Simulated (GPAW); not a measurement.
# Pt chain with two P atoms in line: current against bias, fitted and tested on a withheld row

System: Pt chain with two P atoms in line, 16 Pt and 2 P in the cell. Cell as run: a = 9.000, b = 9.000, c = 42.464 Å, angles 90.0, 90.0, 90.0°, 18 atoms. From the study “Geometry or basis: what sets the conductance of a Pt chain with two P atoms in line”.

Method: GPAW LCAO, PAW setups; relaxation of the junction within the symmetry of its start, lead ends held; GPAW LCAO, PAW setups; Landauer transmission from Green's functions with principal layers (ASE), zero bias (GPAW 26.7.0). Settings shared by all rows: DZP basis, PBE, grid spacing 0.2 Å, smearing width 0.1 eV, energies (-2, 2, 0.025) eV, broadening 0.0001 eV, 1×1×2 SCF mesh, 10 k-points along the leads, period 12 Å, temperature 300 K. The leads kept an estimated spacing and the cell its length, so the junction may be under some tension or compression. The geometry comes from the orbital basis, which tends to overbind, and kept the symmetry of the start, so a structure of lower symmetry may lie lower. The run had no spin polarisation, so a magnetic state, which chains and small molecules with open shells often have, wasn't tested. Spin-orbit coupling is left out, which matters for the heavy atoms here. The currents use the zero-bias T(E) throughout, which holds only while the bias is small against the distance to the nearest feature.

Current through one cell, from the zero-bias transmission. not self-consistent under bias; the bias window is split evenly.

Results; the value marked ? is withheld:

| bias (V) | current (μA) |
| --- | --- |
| 0.1 | 15.9 |
| 0.2 | 31.7 |
| 0.5 | 77.1 |
| 1 | 142.7 |
| 1.5 | ? |
| 2 | 255.7 |

What current should the row at bias = 1.5 V hold? Fit a suitable law to the other rows.

**Law.** With a transmission fixed at zero bias and a window split evenly, the current is odd in the bias: the first term is the conductance and the next ones follow the change of the transmission across the window. In symbols, I = c1 V + c3 V³ + c5 V⁵, with current in μA.

**Fit.** Least squares on 5 rows gives c1 = 158.872, c3 = -18.987 and c5 = 2.8078.

| bias (V) | computed | fit | computed − fit |
| --- | --- | --- | --- |
| 0.1 | 15.9 | 15.87 | 0.03 |
| 0.2 | 31.7 | 31.62 | 0.08 |
| 0.5 | 77.1 | 77.15 | -0.05 |
| 1 | 142.7 | 142.69 | 0.01 |
| 2 | 255.7 | 255.70 | 0.00 |

In this fit the linear term is a conductance of 2.05 G₀ (G₀ = 77.48 μS).

**Prediction.** At bias = 1.5 V the law predicts 195.55 μA. The computed value is 199.7 μA, 4.15 above the prediction (2.1 % of it). The row lies between fitted rows, so this is an interpolation. The miss is 95 times the rms residual of the fit, 0.04.

So the prediction fails: the law follows the fitted rows but not this one.

Cost of the run (GPAW, transmission, PBE, LCAO, PPt8, 18 atoms, k-mesh 1×1×2, basis dzp, transverse mesh 1×1): 5.7 min of wall time on 1 thread of Intel Xeon Platinum 8488C (Sapphire Rapids), shared host.

[Hosts, paths, dates, database ids (printed as entryN), source tags and the programs' standing remarks are cut or masked in the printed files.]
